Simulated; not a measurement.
# Changed inputs in constrained RPA: SrMoO3 (Pm-3m)

Aim: hold the target of a cRPA run on SrMoO3 (Pm-3m) and move one thing at a time.

Calculated with an electronic-structure code; constrained RPA on LDA, plane waves, PAW.

This is a report of a sequence of runs, with most program output left out.

## (1) Starting point

It takes space group Pm-3m (No. 221, cubic). The conventional cell has a = 3.976 Å, b = 3.976 Å, c = 3.976 Å, α = 90.00°, β = 90.00°, γ = 90.00°. Nearest to Sr lie 12 O at 2.81 Å. Nearest to Mo lie 6 O at 1.99 Å. Nearest to O lie 2 Mo at 1.99 Å and 4 Sr at 2.81 Å. Farther neighbours and most contacts between anions are not listed.

Structure file:

```cif
data_structure
_symmetry_space_group_name_H-M 'Pm-3m'
_symmetry_Int_Tables_number 221
_cell_length_a 3.9760
_cell_length_b 3.9760
_cell_length_c 3.9760
_cell_angle_alpha 90.000
_cell_angle_beta 90.000
_cell_angle_gamma 90.000
_cell_volume 62.85
loop_
_atom_site_label
_atom_site_type_symbol
_atom_site_symmetry_multiplicity
_atom_site_Wyckoff_symbol
_atom_site_fract_x
_atom_site_fract_y
_atom_site_fract_z
_atom_site_occupancy
Sr1 Sr 1 a 0.00000 0.00000 0.00000 1
Mo1 Mo 1 b 0.50000 0.50000 0.50000 1
O1 O 3 c 0.00000 0.50000 0.50000 1
```

 The program's search for lower electronic states was switched off, so nothing shows that the state found is the lowest. The default PAW set here is soft_2. Its files were made with PBE.

## (2) Base: Mo t2g, bands v1 to c2, 4×4×4 mesh, medium accuracy

Constrained RPA screens the interaction with every transition except those inside the target bands, which a later many-body model would treat itself.

The input, input.yaml:

```yaml
crystal:
  lattice:
    - [0.0, -3.976, 0.0]
    - [0.0, 0.0, 3.976]
    - [-3.976, 0.0, 0.0]
  atoms:
    - { symbol: Sr, position: [0.0, 0.0, 0.0] }
    - { symbol: Mo, position: [0.5, 0.5, 0.5] }
    - { symbol: O, position: [0.5, 0.5, 0.0] }
    - { symbol: O, position: [0.5, 0.0, 0.5] }
    - { symbol: O, position: [0.0, 0.5, 0.5] }
kpoints:
  mp_grid: { grid: [8, 8, 8] }
hamiltonian:
  xc: lda
scf:
  occupations: { method: gaussian, width: 0.08 }
  n_extra_bands: 19
  max_iter: 150
  lower_state_search: "off"
output:
  crpa:
    kmesh: [4, 4, 4]
    target_bands: [v1, c2]
    projections: [{ species: Mo, l: d, shell: 4, orbitals: [dxz, dyz, dxy] }]
  local_orbitals:
    kmesh: [8, 8, 8]
    orbitals: [{ species: Mo, l: d, shell: 4, orbitals: [dxz, dyz, dxy] }]
    window: { bands: [v1, c2] }
    seedname: lo
```

Launch:

```sh
$ dft run input.yaml --threads 16 --pin off --max-ram 36864MiB --backend cpu --events-out ev --progress --plain --runs-dir out
```

The job ended after 6.5 s (16 threads of Intel Xeon 6975P-C (Granite Rapids), shared host; peak memory 0.82 GiB; 68 s of CPU time).

Numbers from this step:

* U: 2.985 eV
* U prime (inter-orbital): 2.377 eV
* J: 0.2913 eV
* bare V: 11.63 eV
* bare J: 0.4057 eV
* stated bound on U: 0.003573 eV
* U over bare V: 0.2567
* electrons in the window: 2.000
* head of the constrained inverse dielectric matrix: 0.1939
* least eigenvalue of the projection's overlap: 0.5944
* target functions: 3
* bands in the sums: 46
* r.m.s. miss of the model bands: 0.001095 eV
* width of the target bands: 3.771 eV
* weight of the projected orbitals in the window: 0.7208

On the Mo t2g shell, screening brings the on-site interaction from 11.6 eV down to U = 2.99 eV.

## (3) Changed: 6×6×6 mesh

input.yaml, the sections that differ from step 2:

```yaml
output:
  crpa:
    kmesh: [6, 6, 6]
    target_bands: [v1, c2]
    projections: [{ species: Mo, l: d, shell: 4, orbitals: [dxz, dyz, dxy] }]
# crystal, kpoints, hamiltonian, scf: as in step 2
```

The job ended after 33 s (16 threads; peak memory 1 GiB).

This step gave:

```yaml
u: 3.014 eV
u_prime_inter_orbital: 2.409 eV
j: 0.2901 eV
bare_v: 11.56 eV
bare_j: 0.4037 eV
stated_bound_on_u: 0.003615 eV
u_over_bare_v: 0.2607
electrons_in_the_window: 2.000
head_of_the_constrained_inverse_dielectric_matrix: 0.2073
least_eigenvalue_of_the_projection_s_overlap: 0.5944
target_functions: 3
bands_in_the_sums: 46
width_of_the_target_bands: 3.771 eV
weight_of_the_projected_orbitals_in_the_window: 0.7208
```

On the Mo t2g shell, screening brings the on-site interaction from 11.6 eV down to U = 3.01 eV.

## (4) Changed: 2×2×2 mesh

input.yaml, as its differences from that of step 3:

```diff
@@ -22,3 +22,3 @@
   crpa:
-    kmesh: [6, 6, 6]
+    kmesh: [2, 2, 2]
     target_bands: [v1, c2]
```

Run time: 2.4 s. Hardware: 16 threads; peak memory 0.72 GiB; 20 s of CPU time.

This step gave:

```yaml
u: 3.305 eV
u_prime_inter_orbital: 2.640 eV
j: 0.3175 eV
bare_v: 12.46 eV
bare_j: 0.4387 eV
stated_bound_on_u: 0.004012 eV
u_over_bare_v: 0.2652
electrons_in_the_window: 2.000
head_of_the_constrained_inverse_dielectric_matrix: 0.1723
least_eigenvalue_of_the_projection_s_overlap: 0.5944
target_functions: 3
bands_in_the_sums: 46
width_of_the_target_bands: 3.771 eV
weight_of_the_projected_orbitals_in_the_window: 0.7208
```

On the Mo t2g shell, screening brings the on-site interaction from 12.5 eV down to U = 3.30 eV.

## (5) Changed: sums over states

input.yaml, as its differences from that of step 4:

```diff
@@ -22,4 +22,7 @@
   crpa:
-    kmesh: [2, 2, 2]
+    kmesh: [4, 4, 4]
     target_bands: [v1, c2]
     projections: [{ species: Mo, l: d, shell: 4, orbitals: [dxz, dyz, dxy] }]
+    accuracy: sum_over_states
+    n_empty_bands: 42
+    ecut_chi: 70
```

The job ended after 2.4 s (16 threads; peak memory 0.65 GiB).

This variant gives U = 3.07 eV against 2.99 eV. It is a finite sum over empty states with no bound on its error and stays out of the table below.

## (6) Changed: accuracy high

input.yaml, as its differences from that of step 5:

```diff
@@ -25,4 +25,2 @@
     projections: [{ species: Mo, l: d, shell: 4, orbitals: [dxz, dyz, dxy] }]
-    accuracy: sum_over_states
-    n_empty_bands: 42
-    ecut_chi: 70
+    accuracy: high
```

It took 12 s on 16 threads; peak memory 0.91 GiB.

Numbers from this step:

```yaml
u: 2.986 eV
u_prime_inter_orbital: 2.378 eV
j: 0.2914 eV
bare_v: 11.63 eV
bare_j: 0.4057 eV
stated_bound_on_u: 2.70e-4 eV
u_over_bare_v: 0.2568
electrons_in_the_window: 2.000
head_of_the_constrained_inverse_dielectric_matrix: 0.1939
least_eigenvalue_of_the_projection_s_overlap: 0.5944
target_functions: 3
bands_in_the_sums: 46
width_of_the_target_bands: 3.771 eV
weight_of_the_projected_orbitals_in_the_window: 0.7208
```

On the Mo t2g shell, screening brings the on-site interaction from 11.6 eV down to U = 2.99 eV.

## (7) Changed: one k-point

input.yaml, as its differences from that of step 6:

```diff
@@ -22,5 +22,4 @@
   crpa:
-    kmesh: [4, 4, 4]
+    kmesh: [1, 1, 1]
     target_bands: [v1, c2]
     projections: [{ species: Mo, l: d, shell: 4, orbitals: [dxz, dyz, dxy] }]
-    accuracy: high
```

The job ended after 1.1 s (16 threads; peak memory 0.56 GiB).

The run ended normally, though the input holds a fault or crude settings.

The fault put into this input: one k-point. It printed U = 2.73 eV, which is no property of the model meant.

## (8) Changed: potentials

This step: constrained RPA on LDA, plane waves, norm-conserving pseudopotentials.

input.yaml, as its differences from that of step 7:

```diff
@@ -15,2 +15,3 @@
   xc: lda
+  pseudopotentials: { kind: nc }
 scf:
@@ -22,3 +23,3 @@
   crpa:
-    kmesh: [1, 1, 1]
+    kmesh: [4, 4, 4]
     target_bands: [v1, c2]
```

Elapsed: 28 s, on 16 threads; peak memory 1.6 GiB; 5.7 min of CPU time.

Numbers from this step:

| Property | Result |
| --- | --- |
| U | 2.995 eV |
| U prime (inter-orbital) | 2.388 eV |
| J | 0.2909 eV |
| bare V | 11.64 eV |
| bare J | 0.4059 eV |
| stated bound on U | 0.004384 eV |
| U over bare V | 0.2573 |
| electrons in the window | 2.000 |
| head of the constrained inverse dielectric matrix | 0.1948 |
| least eigenvalue of the projection's overlap | 0.5962 |
| target functions | 3 |
| bands in the sums | 46 |
| width of the target bands | 3.774 eV |
| weight of the projected orbitals in the window | 0.7211 |

On the Mo t2g shell, screening brings the on-site interaction from 11.6 eV down to U = 3.00 eV.

## (9) Side by side

Times are wall times on 16 threads of Intel Xeon 6975P-C (Granite Rapids), shared host, good to a factor of about two.

| run | bare V (eV) | U (eV) | J (eV) | bound on U (eV) | width (eV) | time |
| --- | --- | --- | --- | --- | --- | --- |
| target window | 11.63 | 2.985 | 0.291 | 0.0036 | 3.77 | 6.5 s |
| 6×6×6 mesh | 11.56 | 3.014 | 0.290 | 0.0036 | 3.77 | 33 s |
| 2×2×2 mesh | 12.46 | 3.305 | 0.318 | 0.0040 | 3.77 | 2.4 s |
| accuracy high | 11.63 | 2.986 | 0.291 | 0.0003 | 3.77 | 12 s |
| potentials | 11.64 | 2.995 | 0.291 | 0.0044 | 3.77 | 28 s |

## (10) Results

- target window: U 2.99 eV, J 0.29 eV
- 6×6×6 mesh: U 3.01 eV, J 0.29 eV
- 2×2×2 mesh: U 3.30 eV, J 0.32 eV
- accuracy high: U 2.99 eV, J 0.29 eV
- potentials: U 3.00 eV, J 0.29 eV

In words: 6×6×6 mesh moves U by +0.03 eV at 5.0 times the time. 2×2×2 mesh moves U by +0.32 eV at 0.36 times the time. Accuracy high moves U by +0.001 eV (within the solver's bounds, for the mean over orbitals). Potentials moves U by +0.01 eV at 4.3 times the time. The printed bound covers the solver alone, not the mesh. The parent state is non-magnetic and the interaction static (zero frequency); U depends on the window and the orbitals, so it belongs to this model alone.

[Paths, hosts, dates, memory and timing lines, banners, echoed tables and standing remarks are left out of the program output.]

[Logs are printed without paths, hosts, clocks, repeated set-up lines and the standing remarks that a program may print on its own settings, such as how far it seeks lower states.]

[Runs of the session that timed out or met a known fault of the program may be left out.]

[Hosts, paths, dates, database ids (printed as entryN), source tags and the programs' standing remarks are cut or masked in the printed files.]
